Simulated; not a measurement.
**Sensitivity of the G0W0 gap of GaSe (GaSe-type monolayer)**

Aim: change settings of a G0W0 run on GaSe (GaSe-type monolayer) and see what moves.

Main program and level: unnamed code; G0W0 on PBE, plane waves, PAW.

**1. The starting structure**

The cell holds 4 atoms: 2 Ga and 2 Se. Cell: a = 3.817 Å, b = 3.817 Å, c = 32.800 Å, α = 90.0°, β = 90.0°, γ = 120.0°. Vacuum lies along c.

The structure was relaxed with PBE. The runs that relaxed it are not among those shown. The default PAW set here is soft_2. Its files were made with PBE. The Coulomb interaction is cut off across the vacuum.

**2. The base run: 6×6×1 mesh, 503 empty bands, screening to 66 eV**

Now the one-shot GW correction: screening in the RPA, then the self-energy of the levels asked for.

File input.yaml:

```yaml
crystal:
  lattice:
    - [3.8168490762, 0.0, 0.0]
    - [-1.9084245381, 3.3054882624, 0.0]
    - [0.0, 0.0, 32.8]
  atoms:
    - { symbol: Ga, position: [0.3333333333, 0.6666666667, 0.5376278316] }
    - { symbol: Ga, position: [0.3333333333, 0.6666666667, 0.4623721684] }
    - { symbol: Se, position: [0.6666666667, 0.3333333333, 0.5733198863] }
    - { symbol: Se, position: [0.6666666667, 0.3333333333, 0.4266801137] }
  periodic: [true, true, false]
kpoints:
  mp_grid: { grid: [6, 6, 1] }
hamiltonian:
  xc: pbe
scf:
  occupations: { method: fixed }
gw:
  n_empty_bands: 503
  ecut_chi: 66.0
  qp_bands: [v2, c2]
  qp_kpoints: band_edges
  screening: { model: contour_deformation }
```

Run with:

```sh
$ dft run input.yaml --threads 3 --pin off --max-ram 92160MiB --backend cuda --events-out ev --progress --plain --runs-dir out --devices 1 --max-vram 13GiB
```

Numbers of over 12 decimals in the logs are rounded to 6 here.

What it wrote:

```text
GPUs: using 1 of 1 available (devices: 1).
Engine: dft, x86_64-unknown-linux-gnu
Pseudopotentials: kind: paw
Pseudopotential: Ga, paw, valence charge 13, recommended cutoff 420 eV (normal), Ga.paw
Pseudopotential: Se, paw, valence charge 16, recommended cutoff 420 eV (normal), Se.paw
Functional definition: PBE
  parameter kappa = 0.804
  parameter beta = 0.066725
  exchange = pbe_x(kappa = kappa, mu = beta*pi^2/3)
  correlation = pbe_c(beta = beta)
device memory: the entry about to start is reckoned to put 3.9 GiB on a device that reports 22.9 GiB free (of which the cap on the GPU budget leaves the run 13.0 GiB)
GPU FFT provider: cuFFT
GPU libraries: cuBLAS 13.8.2, cuFFT 12.4.0, cuSOLVER 12.3.4
Crystal: 4 atoms, lattice volume = 413.823 Å³
Basis set: ecut = 420 eV, 8089 PW (Γ)
Bands: 35, of which v1, the nominal top of the filled ones, is band 29 counted from 1 (28 counted from 0)
Symmetry: 12 space group operations
Space group: P-6m2 (ITA 187), of the structure as read, at distance tolerance 7.5e-5 Å
k-points: 7 of 36 (time reversal used)
Non-local potential: Ga, projectors of the file, l = 0: 2, l = 1: 2, l = 2: 3, l = 3: 1
Non-local potential: Se, projectors of the file, l = 0: 2, l = 1: 2, l = 2: 3, l = 3: 1
PAW form: soft (Blöchl's): semilocal exchange-correlation on the pseudo side does not see the compensation charge
PAW one-centre angular grid: Ga, 590 points (default); XC on 64 Gauss nodes
PAW one-centre angular grid: Se, 590 points (default); XC on 64 Gauss nodes
Initial density: superposition of atomic densities (neutral atoms: chi_scale 0, normalization atom), corrected by the library's trained network
Initial wavefunctions: pseudopotential atomic-orbital guess
GPU buffer pool allocated for 164025 grid points (all kernels)
GPU transforms: local potential and band sums: pruned to the plane-wave sphere, on 25×25×225
Functional: x = pbe(κ = 0.804, μ = 0.219515), c = pbe(β = 0.066725)
SCF iter   1: F=—  HF=-18506.560847 eV  |F-HF|=—  |Δ(HF+E_count)|=         —  Δρ=8.69e-4  dr2=2.71e-3  ethr=1.77e-3  ⟨swp⟩=6.4  Hψ=950  notcnv=0  defer=28
preconditioner: auto → Resta (q_TF=auto, 1.966 Å⁻¹)  ε∞=1.6  [insulator: Δε(μ)=1.816 eV  Ē_g=14.395 eV  n_scr=50 (ndim 8)  ℏωp=11.3 eV  f_vac=0.744  ε∞_Penn≈1.6  vacuum switching on, ρ_ref=1.5e-2 e/Å³]
SCF iter   2: F=—  HF=-18506.559088 eV  |F-HF|=—  |Δ(HF+E_count)|=   1.76e-3  Δρ=4.00e-4  dr2=5.31e-4  ethr=4.66e-6  ⟨swp⟩=4.0  Hψ=655  notcnv=0  defer=28
SCF iter   3: F=—  HF=-18506.559399 eV  |F-HF|=—  |Δ(HF+E_count)|=   3.11e-4  Δρ=1.75e-4  dr2=2.43e-4  ethr=9.16e-7  ⟨swp⟩=2.4  Hψ=403  notcnv=0  defer=28
SCF iter   4: F=—  HF=-18506.559340 eV  |F-HF|=—  |Δ(HF+E_count)|=   5.90e-5  Δρ=4.94e-5  dr2=1.64e-5  ethr=4.20e-7  ⟨swp⟩=2.9  Hψ=445  notcnv=0  defer=28
[...]
NSCF: frozen V_eff on 7 k-points
G₀W₀ screening: q 1/7
[... further progress lines ...]
SCF converged after 7 iterations
Free energy (F): -18506.559349 eV
Harris-Foulkes:  -18506.559349 eV  (|F-HF|=3.37e-8)
Internal energy: -18506.559349 eV  (E = F + TS)
E sigma→0 (E₀):  -18506.559349 eV
Fermi energy:    -5.813073 eV
--- Per-component energies (eV) ---
  E_band       = -1647.226182
  E_kinetic    = 466.182835
  E_local      = -151068.630992  (includes V_loc(G=0)·N_el)
  E_nonlocal   = -342.098132
  E_hartree    = 74996.223383
  E_xc         = -345.378489
  E_vxc        = -310.556632  (∫ρ·V_xc dr)
  E_paw        = -7800.229411  (= ΣΔE_a)
  E_vpaw       = -384.560167  (= ΣTr[D̂ρ^β])
  E_aug_tail   = -0.001385  (compensation charges beyond the density's cutoff)
  E_ewald      = 65587.372842
  E_smearing   = -0.000000  (= −TS)
  E_closure    = -0.000000  (closes the sum)
  Σ components = -18506.559349   (vs F -18506.559349, Δ=0.00e0)
--- Band table (eV; the first three rows and the last of 7) ---
  k-point 0: bands = [... 25 lower, -6.4416, -6.3184, -6.3184, -5.8980, -4.0005, -2.9954, -1.1452 (-1.1452°), -1.1452 (-1.1452°), ... 2 higher]
  k-point 1: bands = [... 25 lower, -7.5876, -6.8336, -6.6653, -5.8131, -2.9311, -2.5355, -1.2462 (-1.2462°), -0.7472 (-0.7472°), ... 2 higher]
  k-point 2: bands = [... 25 lower, -7.7431, -7.4498, -7.2265, -6.3518, -3.3523, -3.2091, -0.9986, -0.9056, ... 2 higher]
  k-point 6: bands = [... 25 lower, -9.1644, -7.8637, -7.3174, -7.1785, -3.1696, -2.5654, -1.1528, -0.2663, ... 2 higher]
  ° read free of the cell's end (the report's vacuum.weakly_bound_levels)
--- G₀W₀: contour deformation, 6 samples at zero and on the imaginary axis and 2 off it, 36 q-points, 503 empty bands' worth ---
  eigenvalues of the whole cell's RPA ε∞ on this k-mesh (on a slab, of 1 + 4πα/V) = 1.1997, 2.8169, 2.8169; static W/v taken at q = 0 is 0.537193
  gw.qp_kpoints: band_edges: 7 of 7 stored k-points solved, in 1 pass; an edge of the gap read off the rows below is read off those points alone
    ik  band        ε_KS         Σx   Σc(E_QP)       V_xc       Z   E_QP_lin       E_QP  E_QP is
     0    28     -6.3184   -18.1653     1.6853   -15.8781  0.7491    -6.9284    -6.9203  root
     0    29     -5.8980   -15.6180     1.3578   -13.5775  0.7532    -6.5912    -6.5807  root
     0    30     -4.0005   -10.1875    -3.0050   -13.9195  0.7772    -3.2640    -3.2736  root
     0    31     -2.9954    -8.7859    -3.5108   -12.9895  0.7765    -2.2912    -2.3025  root
     1    28     -6.6653   -17.9171     1.7770   -15.5066  0.7457    -7.3083    -7.2986  root
     1    29     -5.8131   -15.9839     1.3794   -13.9261  0.7537    -6.5016    -6.4915  root
     1    30     -2.9311   -10.7068    -3.2642   -14.7831  0.7648    -2.1043    -2.1191  root
     1    31     -2.5355    -7.5959    -3.5851   -11.7651  0.7718    -1.9441    -1.9514  root
[...]
6    28     -7.3174   -15.4456     1.6429   -13.0605  0.7452    -8.0744    -8.0596  root
     6    29     -7.1785   -17.1302     2.2346   -14.1819  0.7237    -7.9096    -7.8922  root
     6    30     -3.1696    -6.9376    -3.2037   -10.4864  0.7760    -2.8221    -2.8245  root
     6    31     -2.5654   -10.1365    -3.4772   -14.4434  0.7614    -1.7192    -1.7357  root
```

Run time: 42 s. Hardware: 1 × NVIDIA H100 80GB HBM3 (shared by 6 runs) with 3 threads of AMD EPYC 7R13 (Zen 3), shared host; peak memory 2.1 GiB; 63 s of CPU time.

This step gave:

```
bands summed                                 : 532
plane waves in the screening matrix          : 541
q-points in the mesh                         : 36
G0W0 gap on the mesh                         : 3.218 eV
k of the valence top                         : 0, 0.1667, 0
k of the conduction bottom                   : 0, 0, 0
starting gap on the mesh                     : 1.813 eV
Z at the valence top                         : 0.7537
Z at the conduction bottom                   : 0.7772
least direct G0W0 gap on the computed points : 3.307 eV
```

The gap on the mesh goes from 1.81 eV to 3.22 eV, a correction of +1.41 eV. Between the two edge states, bare exchange in place of the xc potential would open the gap by 5.79 eV, and correlation takes back 4.38 eV.

**3. Variant: frequency model**

Edit input.yaml of step 2 so:

```diff
@@ -22,2 +22,2 @@
   qp_kpoints: band_edges
-  screening: { model: contour_deformation }
+  screening: { model: godby_needs }
```

What it wrote:

```text
GPUs: using 1 of 1 available (devices: 1).
[...]
GPU FFT provider: cuFFT
GPU libraries: cuBLAS 13.8.2, cuFFT 12.4.0, cuSOLVER 12.3.4
Crystal: 4 atoms, lattice volume = 413.823 Å³
Basis set: ecut = 420 eV, 8089 PW (Γ)
Bands: 35, of which v1, the nominal top of the filled ones, is band 29 counted from 1 (28 counted from 0)
[... 1 set-up line as in the run before ...]
[...]
k-points: 7 of 36 (time reversal used)
[...]
GPU buffer pool allocated for 164025 grid points (all kernels)
[...]
SCF iter   1: F=—  HF=-18506.560847 eV  |F-HF|=—  |Δ(HF+E_count)|=         —  Δρ=8.69e-4  dr2=2.71e-3  ethr=1.77e-3  ⟨swp⟩=6.4  Hψ=950  notcnv=0  defer=28
[...]
SCF iter   7: F=-18506.559349 eV  HF=-18506.559349 eV  |F-HF|=3.37e-8  |Δ(HF+E_count)|=   7.79e-7  Δρ=1.66e-6  dr2=1.20e-8  ethr=1.72e-10  ⟨swp⟩=16.7  Hψ=1181  notcnv=0
SCF 1 converged in 7 iterations: F = -18506.559349 eV  dr2 = 1.20e-8
[...]
NSCF: frozen V_eff on 7 k-points
[...]
G₀W₀ screening: q 1/7
[... further progress lines ...]
SCF converged after 7 iterations
Free energy (F): -18506.559349 eV
[...]
Internal energy: -18506.559349 eV  (E = F + TS)
E sigma→0 (E₀):  -18506.559349 eV
Fermi energy:    -5.813073 eV
[...]
--- Band table (eV; the first three rows and the last of 7) ---
  k-point 0: bands = [... 25 lower, -6.4416, -6.3184, -6.3184, -5.8980, -4.0005, -2.9954, -1.1452 (-1.1452°), -1.1452 (-1.1452°), ... 2 higher]
  k-point 1: bands = [... 25 lower, -7.5876, -6.8336, -6.6653, -5.8131, -2.9311, -2.5355, -1.2462 (-1.2462°), -0.7472 (-0.7472°), ... 2 higher]
  k-point 2: bands = [... 25 lower, -7.7431, -7.4498, -7.2265, -6.3518, -3.3523, -3.2091, -0.9986, -0.9056, ... 2 higher]
  k-point 6: bands = [... 25 lower, -9.1644, -7.8637, -7.3174, -7.1785, -3.1696, -2.5654, -1.1528, -0.2663, ... 2 higher]
  ° read free of the cell's end (the report's vacuum.weakly_bound_levels)
--- G₀W₀: ω_p = 30.2723 eV, 36 q-points, 503 empty bands' worth ---
[...]
GN-PPA: 3537630/9123613 pairs with Re ω̃² < 0 across q-mesh
[...]
0    28     -6.3184   -18.1653     1.6569   -15.8781  0.7823    -6.9521    -6.9487  root
     0    29     -5.8980   -15.6180     1.2958   -13.5775  0.7888    -6.6478    -6.6428  root
     0    30     -4.0005   -10.1875    -2.9884   -13.9195  0.8025    -3.2530    -3.2570  root
     0    31     -2.9954    -8.7859    -3.5137   -12.9895  0.8030    -2.3014    -2.3055  root
     1    28     -6.6653   -17.9171     1.7372   -15.5066  0.7809    -7.3426    -7.3385  root
     1    29     -5.8131   -15.9839     1.3207   -13.9261  0.7883    -6.5548    -6.5502  root
     1    30     -2.9311   -10.7068    -3.2224   -14.7831  0.7944    -2.0709    -2.0772  root
     1    31     -2.5355    -7.5959    -3.5919   -11.7651  0.8027    -1.9554    -1.9582  root
[...]
6    28     -7.3174   -15.4456     1.5370   -13.0605  0.7852    -8.1704    -8.1655  root
     6    29     -7.1785   -17.1302     2.1435   -14.1819  0.7741    -7.9905    -7.9832  root
     6    30     -3.1696    -6.9376    -3.2374   -10.4864  0.8060    -2.8574    -2.8582  root
     6    31     -2.5654   -10.1365    -3.4360   -14.4434  0.7930    -1.6879    -1.6945  root
```

Run time: 44 s. Hardware: 1 × NVIDIA H100 80GB HBM3 (shared by 6 runs) with 3 threads; peak memory 2.7 GiB; 89 s of CPU time.

The G0W0 gap on the mesh is 3.293 eV.

Against the base:

| setting | base | variant |
| --- | --- | --- |
| frequency model | contour deformation | plasmon pole |

| quantity | variant | base |
| --- | --- | --- |
| starting gap on the mesh | 1.813 | 1.813 |
| G0W0 gap on the mesh | 3.293 | 3.218 |
| least direct G0W0 gap on the computed points | 3.386 | 3.307 |
| Z at the valence top | 0.788 | 0.754 |
| Z at the conduction bottom | 0.803 | 0.777 |

**4. Variant: taller cell**

The cell differs from the one that the last finished run ended in (c 32.800 → 44.800 Å).

File input.yaml:

```yaml
crystal:
  lattice:
    - [3.8168490762, 0.0, 0.0]
    - [-1.9084245381, 3.3054882624, 0.0]
    - [0.0, 0.0, 44.8]
  atoms:
    - { symbol: Ga, position: [0.3333333333, 0.6666666667, 0.5275489481] }
    - { symbol: Ga, position: [0.3333333333, 0.6666666667, 0.4724510519] }
    - { symbol: Se, position: [0.6666666667, 0.3333333333, 0.5536806311] }
    - { symbol: Se, position: [0.6666666667, 0.3333333333, 0.4463193689] }
  periodic: [true, true, false]
kpoints:
  mp_grid: { grid: [6, 6, 1] }
hamiltonian:
  xc: pbe
scf:
  occupations: { method: fixed }
gw:
  n_empty_bands: 688
  ecut_chi: 66.0
  qp_bands: [v2, c2]
  qp_kpoints: band_edges
  screening: { model: contour_deformation }
```

What it wrote:

```text
GPUs: using 1 of 1 available (devices: 1).
[...]
GPU FFT provider: cuFFT
GPU libraries: cuBLAS 13.8.2, cuFFT 12.4.0, cuSOLVER 12.3.4
Crystal: 4 atoms, lattice volume = 565.221 Å³
Basis set: ecut = 420 eV, 11009 PW (Γ)
Bands: 35, of which v1, the nominal top of the filled ones, is band 29 counted from 1 (28 counted from 0)
[... 1 set-up line as in the run before ...]
[...]
k-points: 7 of 36 (time reversal used)
[...]
GPU buffer pool allocated for 218700 grid points (all kernels)
[...]
SCF iter   1: F=—  HF=-18506.561449 eV  |F-HF|=—  |Δ(HF+E_count)|=         —  Δρ=7.57e-4  dr2=2.85e-3  ethr=1.77e-3  ⟨swp⟩=6.4  Hψ=954  notcnv=0  defer=28
[...]
SCF iter   7: F=-18506.559331 eV  HF=-18506.559331 eV  |F-HF|=2.48e-8  |Δ(HF+E_count)|=   7.34e-7  Δρ=1.20e-6  dr2=5.79e-9  ethr=1.72e-10  ⟨swp⟩=19.0  Hψ=1123  notcnv=0
SCF 1 converged in 7 iterations: F = -18506.559331 eV  dr2 = 5.79e-9
[...]
G₀W₀ screening: q 1/7
[... further progress lines ...]
SCF converged after 7 iterations
Free energy (F): -18506.559331 eV
[...]
Internal energy: -18506.559331 eV  (E = F + TS)
E sigma→0 (E₀):  -18506.559331 eV
Fermi energy:    -5.812962 eV
[...]
--- Band table (eV; the first three rows and the last of 7) ---
  k-point 0: bands = [... 25 lower, -6.4415, -6.3182, -6.3182, -5.8979, -4.0004, -2.9953, -1.1451 (-1.1451°), -1.1451 (-1.1451°), ... 2 higher]
  k-point 1: bands = [... 25 lower, -7.5875, -6.8335, -6.6652, -5.8130, -2.9310, -2.5354, -1.2460 (-1.2460°), -0.7470 (-0.7470°), ... 2 higher]
  k-point 2: bands = [... 25 lower, -7.7430, -7.4497, -7.2264, -6.3517, -3.3522, -3.2090, -0.9984, -0.9055, ... 2 higher]
  k-point 6: bands = [... 25 lower, -9.1643, -7.8636, -7.3173, -7.1784, -3.1695, -2.5653, -1.1527, -0.2662, ... 2 higher]
  ° read free of the cell's end (the report's vacuum.weakly_bound_levels)
[...]
bands read: the sum over 717 bands ends inside a degenerate multiplet in 1 slot, whose members it reads at an even weight; the widest, k=0: bands 717 to 718 (counted from 1) at 1/2 each
[...]
0    28     -6.3182   -18.1653     1.6834   -15.8781  0.7491    -6.9303    -6.9221  root
     0    29     -5.8979   -15.6181     1.3569   -13.5775  0.7532    -6.5920    -6.5815  root
     0    30     -4.0004   -10.1876    -3.0064   -13.9195  0.7772    -3.2654    -3.2749  root
     0    31     -2.9953    -8.7858    -3.5123   -12.9895  0.7765    -2.2927    -2.3039  root
     1    28     -6.6652   -17.9171     1.7751   -15.5066  0.7457    -7.3101    -7.3004  root
     1    29     -5.8130   -15.9839     1.3783   -13.9261  0.7537    -6.5025    -6.4924  root
     1    30     -2.9310   -10.7069    -3.2659   -14.7832  0.7648    -2.1060    -2.1207  root
     1    31     -2.5354    -7.5959    -3.5863   -11.7651  0.7718    -1.9453    -1.9525  root
[...]
6    28     -7.3173   -15.4456     1.6416   -13.0605  0.7453    -8.0756    -8.0608  root
     6    29     -7.1784   -17.1302     2.2335   -14.1819  0.7237    -7.9106    -7.8932  root
     6    30     -3.1695    -6.9376    -3.2045   -10.4864  0.7760    -2.8229    -2.8252  root
     6    31     -2.5653   -10.1365    -3.4789   -14.4434  0.7614    -1.7209    -1.7373  root
```

The job ended after 64 s (1 × NVIDIA H100 80GB HBM3 (shared by 6 runs) with 3 threads; peak memory 2.8 GiB).

The G0W0 gap on the mesh is 3.218 eV.

Against the base:

| setting | base | variant |
| --- | --- | --- |
| empty bands | 503 | 688 |
| cell height (Å) | 32.8 | 44.8 |

| quantity | variant | base |
| --- | --- | --- |
| starting gap on the mesh | 1.813 | 1.813 |
| G0W0 gap on the mesh | 3.218 | 3.218 |
| least direct G0W0 gap on the computed points | 3.307 | 3.307 |
| Z at the valence top | 0.754 | 0.754 |
| Z at the conduction bottom | 0.777 | 0.777 |

**5. Outcome**

```yaml
base: 3.22 eV, 42 s
frequency_model: 3.29 eV, 44 s
taller_cell: 3.22 eV, 64 s
```

What this shows: Frequency model: the gap moves by +0.08 eV. Taller cell: the gap moves by −0.0004 eV. The variant differs from the base in empty bands and cell height together, so the change can't be laid to one of them. All runs here use a coarse mesh and modest cutoffs; they test settings and are not final values. The mesh in the plane is coarse for a sheet; gap and any exciton binding can still move on denser ones. The many-body steps are scalar-relativistic: spin-orbit coupling is not in them.

[Paths, hosts, dates, memory and timing lines, banners, echoed tables and standing remarks are left out of the program output.]

[Logs are printed without paths, hosts, clocks, repeated set-up lines and the standing remarks that a program may print on its own settings, such as how far it seeks lower states.]

[Runs of the session that timed out or met a known fault of the program may be left out.]

[Cells called generated may have been cut or substituted from an entry of the Crystallography Open Database or the Materials Project.]

[Hosts, paths, dates, database ids (printed as entryN), source tags and the programs' standing remarks are cut or masked in the printed files.]
